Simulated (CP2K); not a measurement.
# NEXAFS of ethylene glycol from linear-response TDDFT

Wanted: line positions and strengths at the O K edge of ethylene glycol.

Method: linear-response TDDFT with core-valence separation, all-electron GAPW, in CP2K 2026.2.

## 1. Starting point

Bond lengths: O1–C2 1.429 Å, C2–C3 1.524 Å, C3–O4 1.427 Å, O1–H5 0.973 Å, C2–H6 1.094 Å, C2–H7 1.094 Å, C3–H8 1.093 Å, C3–H9 1.094 Å, O4–H10 0.978 Å. Angles: O1–C2–C3 108.6°, O1–C2–H6 107.7°, O1–C2–H7 109.0°, C3–C2–H6 110.6°, C3–C2–H7 111.0°, H6–C2–H7 109.9°, C2–O1–H5 106.7°, C2–C3–O4 109.4°, C2–C3–H8 111.2°, C2–C3–H9 110.9°, O4–C3–H8 108.6°, O4–C3–H9 107.5°, H8–C3–H9 109.2°, C3–O4–H10 104.7°.

## 2. Relaxing the start structure

The start structure is a rough guess, built from the bonding pattern.

Contents of run.inp:

```
&GLOBAL
  PROJECT mol
  RUN_TYPE GEO_OPT
  PRINT_LEVEL LOW
  PREFERRED_DIAG_LIBRARY SCALAPACK
&END GLOBAL
&MOTION
  &GEO_OPT
    OPTIMIZER BFGS
    MAX_ITER 60
    MAX_FORCE 6.0E-4
    MAX_DR 6.0E-3
    RMS_DR 3.0E-3
  &END GEO_OPT
&END MOTION
&FORCE_EVAL
  &DFT
    BASIS_SET_FILE_NAME BASIS_MOLOPT_UZH
    POTENTIAL_FILE_NAME POTENTIAL_UZH
    CHARGE 0
    &MGRID
      CUTOFF 320
      REL_CUTOFF 40
    &END MGRID
    &SCF
      EPS_SCF 1.0E-6
      MAX_SCF 60
    &END SCF
    &XC
      &XC_FUNCTIONAL PBE
      &END XC_FUNCTIONAL
    &END XC
  &END DFT
  &SUBSYS
    &CELL
      ABC 11 11 11
      PERIODIC XYZ
    &END CELL
    &TOPOLOGY
      &CENTER_COORDINATES
      &END CENTER_COORDINATES
    &END TOPOLOGY
    &COORD
      O     1.293900   -0.700900    0.183800
      C     0.532300    0.479500   -0.077400
      C    -0.909400    0.074300   -0.357600
      O    -1.431000   -0.627200    0.769800
      H     2.203500   -0.410800    0.373700
      H     0.588000    1.115100    0.811700
      H     0.965900    1.001400   -0.935000
      H    -1.536100    0.950300   -0.544800
      H    -0.965400   -0.598200   -1.219200
      H    -0.741700   -1.283500    0.995000
    &END COORD
    &KIND O
      BASIS_SET TZV2P-MOLOPT-PBE-GTH-q6
      POTENTIAL GTH-PBE-q6
    &END KIND
    &KIND C
      BASIS_SET TZV2P-MOLOPT-PBE-GTH-q4
      POTENTIAL GTH-PBE-q4
    &END KIND
    &KIND H
      BASIS_SET TZV2P-MOLOPT-PBE-GTH-q1
      POTENTIAL GTH-PBE-q1
    &END KIND
  &END SUBSYS
&END FORCE_EVAL
```

Run with:

```sh
$ OMP_NUM_THREADS=2 cp2k.psmp -i run.inp -o run.out
```

Numbers of over 12 decimals in the logs are rounded to 6 here.

What it wrote:

```text
 [... set-up and first SCF ...]
    13 DIIS/Diag.  0.15E-05    0.7     0.00000080       -46.9833569282 -9.29E-12
  *** SCF run converged in    13 steps ***
  Electronic density on regular grids:        -26.0000000158       -0.0000000158
  Core density on regular grids:               25.9999999987       -0.0000000013
  Total charge density on r-space grids:       -0.0000000171
  Total charge density g-space grids:          -0.0000000171
  Overlap energy of the core charge distribution:               1.20635e-06
[...]
Total charge density on r-space grids:        0.0000001843
  Total charge density g-space grids:           0.0000001843
  Overlap energy of the core charge distribution:               9.6674e-07
  Self energy of the core charge distribution:               -118.184587
  Core Hamiltonian energy:                                     35.120810
  Hartree energy:                                              48.743911
  Exchange-correlation energy:                                -12.666376
  Total energy:                                               -46.986241
 ENERGY| Total FORCE_EVAL ( QS ) energy [hartree]            -46.986241
```

It took 3.2 min on 2 threads of Arm Neoverse V1, shared host; peak memory 0.76 GiB.

The optimisation converged. Bond lengths (Å): O1–C2 1.445, C2–C3 1.517, C3–O4 1.434, O–H 0.971 to 0.975, C–H 1.099 to 1.105.

## 3. O K edge, PBEh(45%), aug-cc-pVDZ

One atom of each bonding pattern is excited: O1 (bonded to C and H). In this conformer some atoms with the same bonds differ in their surroundings; their lines aren't computed.

Contents of run.inp:

```
&GLOBAL
  PROJECT mol
  RUN_TYPE ENERGY
  PRINT_LEVEL LOW
  PREFERRED_DIAG_LIBRARY SCALAPACK
&END GLOBAL
&FORCE_EVAL
  &DFT
    BASIS_SET_FILE_NAME EMSL_BASIS_SETS
    POTENTIAL_FILE_NAME POTENTIAL
    AUTO_BASIS RI_XAS MEDIUM
    CHARGE 0
    &MGRID
      CUTOFF 300
      REL_CUTOFF 50
      NGRIDS 5
    &END MGRID
    &QS
      METHOD GAPW
    &END QS
    &POISSON
      PERIODIC NONE
      PSOLVER WAVELET
    &END POISSON
    &SCF
      SCF_GUESS ATOMIC
      EPS_SCF 1.0E-07
      MAX_SCF 60
    &END SCF
    &XC
      &XC_FUNCTIONAL
        &HYB_GGA_XC_PBEH
          _BETA 0.45
        &END HYB_GGA_XC_PBEH
      &END XC_FUNCTIONAL
      &HF
        FRACTION 0.45
        &MEMORY
          MAX_MEMORY 3600
        &END MEMORY
      &END HF
    &END XC
    &XAS_TDP
      &DONOR_STATES
        DEFINE_EXCITED BY_INDEX
        ATOM_LIST 1
        STATE_TYPES 1s
        N_SEARCH 4
        LOCALIZE
      &END DONOR_STATES
      TAMM_DANCOFF T
      N_EXCITED 30
      GRID O 150 200
      &KERNEL
        RI_REGION 3
        &XC_FUNCTIONAL
          &HYB_GGA_XC_PBEH
            _BETA 0.45
          &END HYB_GGA_XC_PBEH
        &END XC_FUNCTIONAL
        &EXACT_EXCHANGE
          FRACTION 0.45
        &END EXACT_EXCHANGE
      &END KERNEL
    &END XAS_TDP
    &LOCALIZE
    &END LOCALIZE
  &END DFT
  &SUBSYS
    &CELL
      ABC 12 12 12
      PERIODIC NONE
    &END CELL
    &TOPOLOGY
      &CENTER_COORDINATES
      &END CENTER_COORDINATES
    &END TOPOLOGY
    &COORD
      O     1.310992   -0.704101    0.147517
      C     0.545047    0.493661   -0.111478
      C    -0.883888    0.046916   -0.356226
      O    -1.440029   -0.612509    0.789159
      H     2.168447   -0.445610    0.522327
      H     0.580008    1.170841    0.758038
      H     0.932506    1.026090   -0.998255
      H    -1.517600    0.921451   -0.557977
      H    -0.914150   -0.613610   -1.241615
      H    -0.781334   -1.283129    1.048511
    &END COORD
    &KIND O
      BASIS_SET aug-cc-pVDZ
      POTENTIAL ALL
    &END KIND
    &KIND C
      BASIS_SET aug-cc-pVDZ
      POTENTIAL ALL
    &END KIND
    &KIND H
      BASIS_SET aug-cc-pVDZ
      POTENTIAL ALL
    &END KIND
  &END SUBSYS
&END FORCE_EVAL
```

What it wrote:

```text
[banner, memory and clock lines left out]
 [... set-up lines ...]
 [... banner ...]
 TOTAL NUMBERS AND MAXIMUM NUMBERS
  Total number of            - Atomic kinds:                                   3
                             - Atoms:                                         10
                             - Shell sets:                                    62
                             - Shells:                                        66
                             - Primitive Cartesian functions:                110
                             - Cartesian basis functions:                    154
                             - Spherical basis functions:                    146
  Maximum angular momentum of the orbital basis functions:                     2
 SCF PARAMETERS         Density guess:                                    ATOMIC
                        max_scf:                                              60
                        max_scf_history:                                       0
                        max_diis:                                              4
                        eps_scf:                                        1.00E-07
                        eps_scf_history:                                0.00E+00
                        eps_diis:                                       1.00E-01
                        eps_eigval:                                     1.00E-05
                        level_shift [a.u.]:                             0.000000
                        Mixing method:                           DIRECT_P_MIXING
                        No outer SCF
 Extrapolation method: initial_guess
 Number of electrons:                                                         34
 Number of occupied orbitals:                                                 17
 Number of molecular orbitals:                                                17
 Number of orbital functions:                                                146
 Number of independent orbital functions:                                    146
 SCF WAVEFUNCTION OPTIMIZATION
  Step     Update method      Time    Convergence         Total energy    Change
     1 P_Mix/Diag. 0.40E+00    8.3     0.42312750      -230.7888476526 -2.31E+02
     2 P_Mix/Diag. 0.40E+00    2.2     0.26688786      -230.3504122134  4.38E-01
     3 P_Mix/Diag. 0.40E+00    2.2     0.16927574      -230.1757396554  1.75E-01
     4 P_Mix/Diag. 0.40E+00    2.2     0.10574437      -230.1052408883  7.05E-02
     5 P_Mix/Diag. 0.40E+00    2.2     0.06570977      -230.0757303663  2.95E-02
     6 DIIS/Diag.  0.36E-02    2.3     0.04331238      -230.0627788909  1.30E-02
     7 DIIS/Diag.  0.82E-03    2.2     0.00121393      -230.0504407420  1.23E-02
     8 DIIS/Diag.  0.81E-03    2.2     0.00027812      -230.0504413203 -5.78E-07
     9 DIIS/Diag.  0.16E-03    2.2     0.00009776      -230.0504417963 -4.76E-07
    10 DIIS/Diag.  0.62E-04    2.2     0.00006713      -230.0504418095 -1.31E-08
    11 DIIS/Diag.  0.52E-05    2.2     0.00000207      -230.0504418234 -1.39E-08
    12 DIIS/Diag.  0.23E-05    2.2     0.00000137      -230.0504418235 -6.12E-11
    13 DIIS/Diag.  0.64E-06    2.2     0.00000037      -230.0504418235 -7.16E-12
    14 DIIS/Diag.  0.53E-06    2.2     0.00000020      -230.0504418235 -2.27E-13
    15 DIIS/Diag.  0.84E-07    2.2     0.00000004      -230.0504418235 -1.71E-13
  *** SCF run converged in    15 steps ***
  Electronic density on regular grids:        -26.5275275877        7.4724724123
  Core density on regular grids:               34.0000000000       -0.0000000000
  Hard and soft densities (Lebedev):         -151.6562081897     -144.1837352537
  Total Rho_soft + Rho1_hard - Rho1_soft      -34.0000005237
  Total charge density (r-space):              -0.0000005237
  Total Rho_soft + Rho0_soft (g-space):        -0.0000005927
  Overlap energy of the core charge distribution:               2.67911e-06
  Self energy of the core charge distribution:               -212.508577
  Core Hamiltonian energy:                                    -24.620619
  Hartree energy:                                              69.231539
  Exchange-correlation energy:                                 -7.668269
  Hartree-Fock Exchange energy:                               -13.020597
  GAPW| Exc from hard and soft atomic rho1:                    -9.332777
  GAPW| local Eh = 1 center integrals:                        -32.131144
  Total energy:                                              -230.050442
  !===========================================================================!
  !                              XAS TDP                                      !
  !    Starting TDDFPT driven X-rays absorption spectroscopy calculations     !
  !===========================================================================!
  # Create and initialize the XAS_TDP environment
 LOCALIZE| The spread relative to a set of orbitals is computed
 LOCALIZE| Orbitals to be localized: Those with index between          1 and        4
 LOCALIZE| Spread defined by the Berry phase operator
 LOCALIZE| Optimal unitary transformation generated by Jacobi algorithm
  XAS_TDP| Reference calculation: Restricted Closed-Shell Kohn-Sham
  XAS_TDP| Tamm-Dancoff Approximation (TDA): On
  XAS_TDP| Transition Dipole Representation: VELOCITY
  XAS_TDP| EPS_PGF_XAS: 1.0E-05 (= EPS_PGF_ORB)
  XAS_TDP| EPS_FILTER: 1.0E-10
  XAS_TDP| Radial Grid(s) Info: Kind,  na,  nr
                                   O, 150, 200
  XAS_TDP| RI Region's Radius:  3.00 Ang
  XAS_TDP| XC Kernel Functional(s) used for the kernel:
 [... set-up lines ...]
  XAS_TDP| Exact Exchange Kernel: Yes
  EXACT_EXCHANGE| Scale: 0.450
  EXACT_EXCHANGE| Potential : Coulomb
  EXACT_EXCHANGE| EPS_SCREENING: 1.0E-08
  XAS_TDP| Overlap matrix occupation:  1.00
  # Localizing core orbitals for better identification
    Spread Functional     sum_in -w_i ln(|z_in|^2)    sum_in w_i(1-|z_in|^2)
                          sum_in w_i(1-|z_in|^2)/n
    Initial Spread (Berry) :                 0.3101673783        0.3098299112
                                             0.0774574778
    Localization by iterative Jacobi rotation
    Localization  for spin   1 converged in      2 iterations
    Spread Functional     sum_in -w_i ln(|z_in|^2)    sum_in w_i(1-|z_in|^2)
                          sum_in w_i(1-|z_in|^2)/n
    Total Spread (Berry) :                   0.3037075482        0.3033869488
                                             0.0758467372
  # Diagonalize localized MOs wrt the KS matrix in the subspace of each excited
    atom for better donor state identification.
  # Assign the relevant subset of the    4  lowest energy MOs to excited atoms
                    Associated    Associated        Distance to   MO spread (Ang^2)
  Spin  MO index    atom index     atom kind    MO center (Ang)   -w_i ln(|z_ij|^2)
     1         1             1             O          1.126E-04           1.498E-02
  # Integrating the xc kernel on the atomic grids ...
      Excited atom, natoms in RI_REGION:
                 1                    9
  # Computing the RI 3-center Coulomb integrals ...
  # Computing the RI 3-center Exchange integrals for batch    1(/   1) of 1 atoms of kind: O
  # Start of calculations for donor state of type 1s for atom   1 of kind O
    The following localized MO(s) have been associated with the donor state(s)
    based on the overlap with the components of a minimal STO basis:
                                             Spin   MO index     overlap(sum)
                                                1          1          0.99735
    The next best overlap for spin 1 is 0.00000 for MO with index    1
    Mulliken population analysis retricted to the associated MO(s) yields:
                                                  Spin  MO index     charge
                                                     1         1      0.998
    Calculations done:
    First singlet XAS excitation energy (eV):                530.186813
  !===========================================================================!
  !     End of TDDFPT driven X-rays absorption spectroscopy calculations      !
  !===========================================================================!
 ENERGY| Total FORCE_EVAL ( QS ) energy [hartree]           -230.050442
```

The job ended after 45 s (2 threads; peak memory 1.4 GiB; 76 s of CPU time).

146 basis functions. The leading line of an atom is its first one with 35 % of the strongest within 2.5 eV of its lowest line over the strength cut. The first lines with a strength over 0.0015, states within 0.01 eV together:

| atom | energy (eV) | states | strength, one atom |
| --- | --- | --- | --- |
| O1 (bonded to C and H) | 530.19 | 1 | 0.0151 |
|  | 531.89 | 1 | 0.0220 |
|  | 532.21 | 1 | 0.0066 |
|  | 532.51 | 1 | 0.0051 |
|  | 532.80 | 1 | 0.0153 |
|  | 533.62 | 1 | 0.0052 |
|  | 533.89 | 1 | 0.0062 |

On this uncorrected scale the thresholds (GW2X ionisation energy less its shift, from the run below) lie at O1 533.4 eV; lines above them are discretised continuum.

Broadened with Gaussians of full width 0.5 eV, alike atoms added (oscillator strength per eV; rows of zeros left out):

| E (eV) | sum |
| --- | --- |
| 529.75 | 0.003 |
| 530.00 | 0.019 |
| 530.25 | 0.027 |
| 530.50 | 0.010 |
| 530.75 | 0.001 |
| 531.50 | 0.008 |
| 531.75 | 0.034 |
| 532.00 | 0.044 |
| 532.25 | 0.028 |
| 532.50 | 0.026 |
| 532.75 | 0.033 |
| 533.00 | 0.021 |
| 533.25 | 0.009 |
| 533.50 | 0.014 |
| 533.75 | 0.020 |
| 534.00 | 0.018 |
| 534.25 | 0.009 |
| 534.50 | 0.005 |
| 534.75 | 0.010 |
| 535.00 | 0.013 |
| 535.25 | 0.014 |
| 535.50 | 0.012 |
| 535.75 | 0.013 |
| 536.00 | 0.011 |
| 536.25 | 0.007 |
| 536.50 | 0.006 |
| 536.75 | 0.006 |
| 537.00 | 0.003 |
| 537.25 | 0.002 |
| 537.50 | 0.001 |
| 537.75 | 0.002 |
| 538.00 | 0.004 |
| 538.25 | 0.003 |
| 538.50 | 0.002 |
| 538.75 | 0.002 |
| 539.00 | 0.004 |
| 539.25 | 0.006 |
| 539.50 | 0.009 |
| 539.75 | 0.007 |
| 540.00 | 0.002 |
| 540.25 | 0.002 |

## 4. GW2X correction, O K edge

Changed: GW2X switched on. The orbitals of the earlier run with this functional and basis are copied in, so most of the SCF is skipped.

Changes to run.inp since step 3:

```diff
@@ -25,3 +25,3 @@
     &SCF
-      SCF_GUESS ATOMIC
+      SCF_GUESS RESTART
       EPS_SCF 1.0E-07
@@ -64,2 +64,4 @@
       &END KERNEL
+      &GW2X
+      &END GW2X
     &END XAS_TDP
```

What it wrote:

```text
 [... SCF ...]
 Total energy:                                              -230.050442
 [...]
  # Start of calculations for donor state of type 1s for atom   1 of kind O
    The following localized MO(s) have been associated with the donor state(s)
    based on the overlap with the components of a minimal STO basis:
                                             Spin   MO index     overlap(sum)
                                                1          1          0.99735
    The next best overlap for spin 1 is 0.00000 for MO with index    1
    Mulliken population analysis retricted to the associated MO(s) yields:
                                                  Spin  MO index     charge
                                                     1         1      0.998
    - GW2X correction for donor MO with spin  1 and MO index    1:
                             iteration                convergence (eV)
                                     1                       17.079139
                                     2                        3.951072
                                     3                        0.079995
                                     4                        0.000028
      Final GW2X shift for this donor MO (eV):   5.397189
    Calculations done:
    First singlet XAS excitation energy (eV):                535.584004
    Ionization potentials for XPS (GW2X):                    538.840870
  !===========================================================================!
  !     End of TDDFPT driven X-rays absorption spectroscopy calculations      !
  !===========================================================================!
 ENERGY| Total FORCE_EVAL ( QS ) energy [hartree]           -228.963459
```

The job ended after 15 s (2 threads; peak memory 1.3 GiB).

The closing ENERGY line (-228.963 Ha) differs from the SCF total energy (-230.050 Ha); it is printed after the GW2X step and isn't used here.

Against PBEh(45%) in aug-cc-pVDZ, the leading line moves by +5.39 eV, to 535.58 eV.

| atom | GW2X shift (eV) | core ionisation energy (eV) | leading line (eV) | term value (eV) |
| --- | --- | --- | --- | --- |
| O1 | 5.40 | 538.84 | 535.58 | 3.26 |

## 5. Another functional, O K edge

Changed: functional from PBEh(45%) to PBE.

Changes to run.inp since step 3:

```diff
@@ -31,12 +31,5 @@
       &XC_FUNCTIONAL
-        &HYB_GGA_XC_PBEH
-          _BETA 0.45
-        &END HYB_GGA_XC_PBEH
+        &PBE
+        &END PBE
       &END XC_FUNCTIONAL
-      &HF
-        FRACTION 0.45
-        &MEMORY
-          MAX_MEMORY 3600
-        &END MEMORY
-      &END HF
     &END XC
@@ -56,9 +49,5 @@
         &XC_FUNCTIONAL
-          &HYB_GGA_XC_PBEH
-            _BETA 0.45
-          &END HYB_GGA_XC_PBEH
+          &PBE
+          &END PBE
         &END XC_FUNCTIONAL
-        &EXACT_EXCHANGE
-          FRACTION 0.45
-        &END EXACT_EXCHANGE
       &END KERNEL
```

What it wrote:

```text
 [... SCF ...]
 Total energy:                                              -230.023612
 [...]
  # Start of calculations for donor state of type 1s for atom   1 of kind O
    The following localized MO(s) have been associated with the donor state(s)
    based on the overlap with the components of a minimal STO basis:
                                             Spin   MO index     overlap(sum)
                                                1          1          0.99639
    The next best overlap for spin 1 is 0.00000 for MO with index    1
    Mulliken population analysis retricted to the associated MO(s) yields:
                                                  Spin  MO index     charge
                                                     1         1      0.997
    Calculations done:
    First singlet XAS excitation energy (eV):                510.548959
  !===========================================================================!
  !     End of TDDFPT driven X-rays absorption spectroscopy calculations      !
  !===========================================================================!
 ENERGY| Total FORCE_EVAL ( QS ) energy [hartree]           -230.023612
```

It took 31 s on 2 threads; peak memory 0.97 GiB.

Against PBEh(45%) in aug-cc-pVDZ, the leading line moves by -19.64 eV, to 510.55 eV; the strength of O1's goes from 0.0151 to 0.0020, so the two may not be the same state. The next line of O1 over the strength cut lies 0.81 eV higher, against 1.70.

(Part 1 of 2 ends here.)

[Banner, clock and machine lines of the logs are left out without a mark of their own.]

[Logs are printed without paths, hosts, clocks, repeated set-up lines and the standing remarks that a program may print on its own settings, such as how far it seeks lower states.]

[Hosts, paths, dates, database ids (printed as entryN), source tags and the programs' standing remarks are cut or masked in the printed files.]
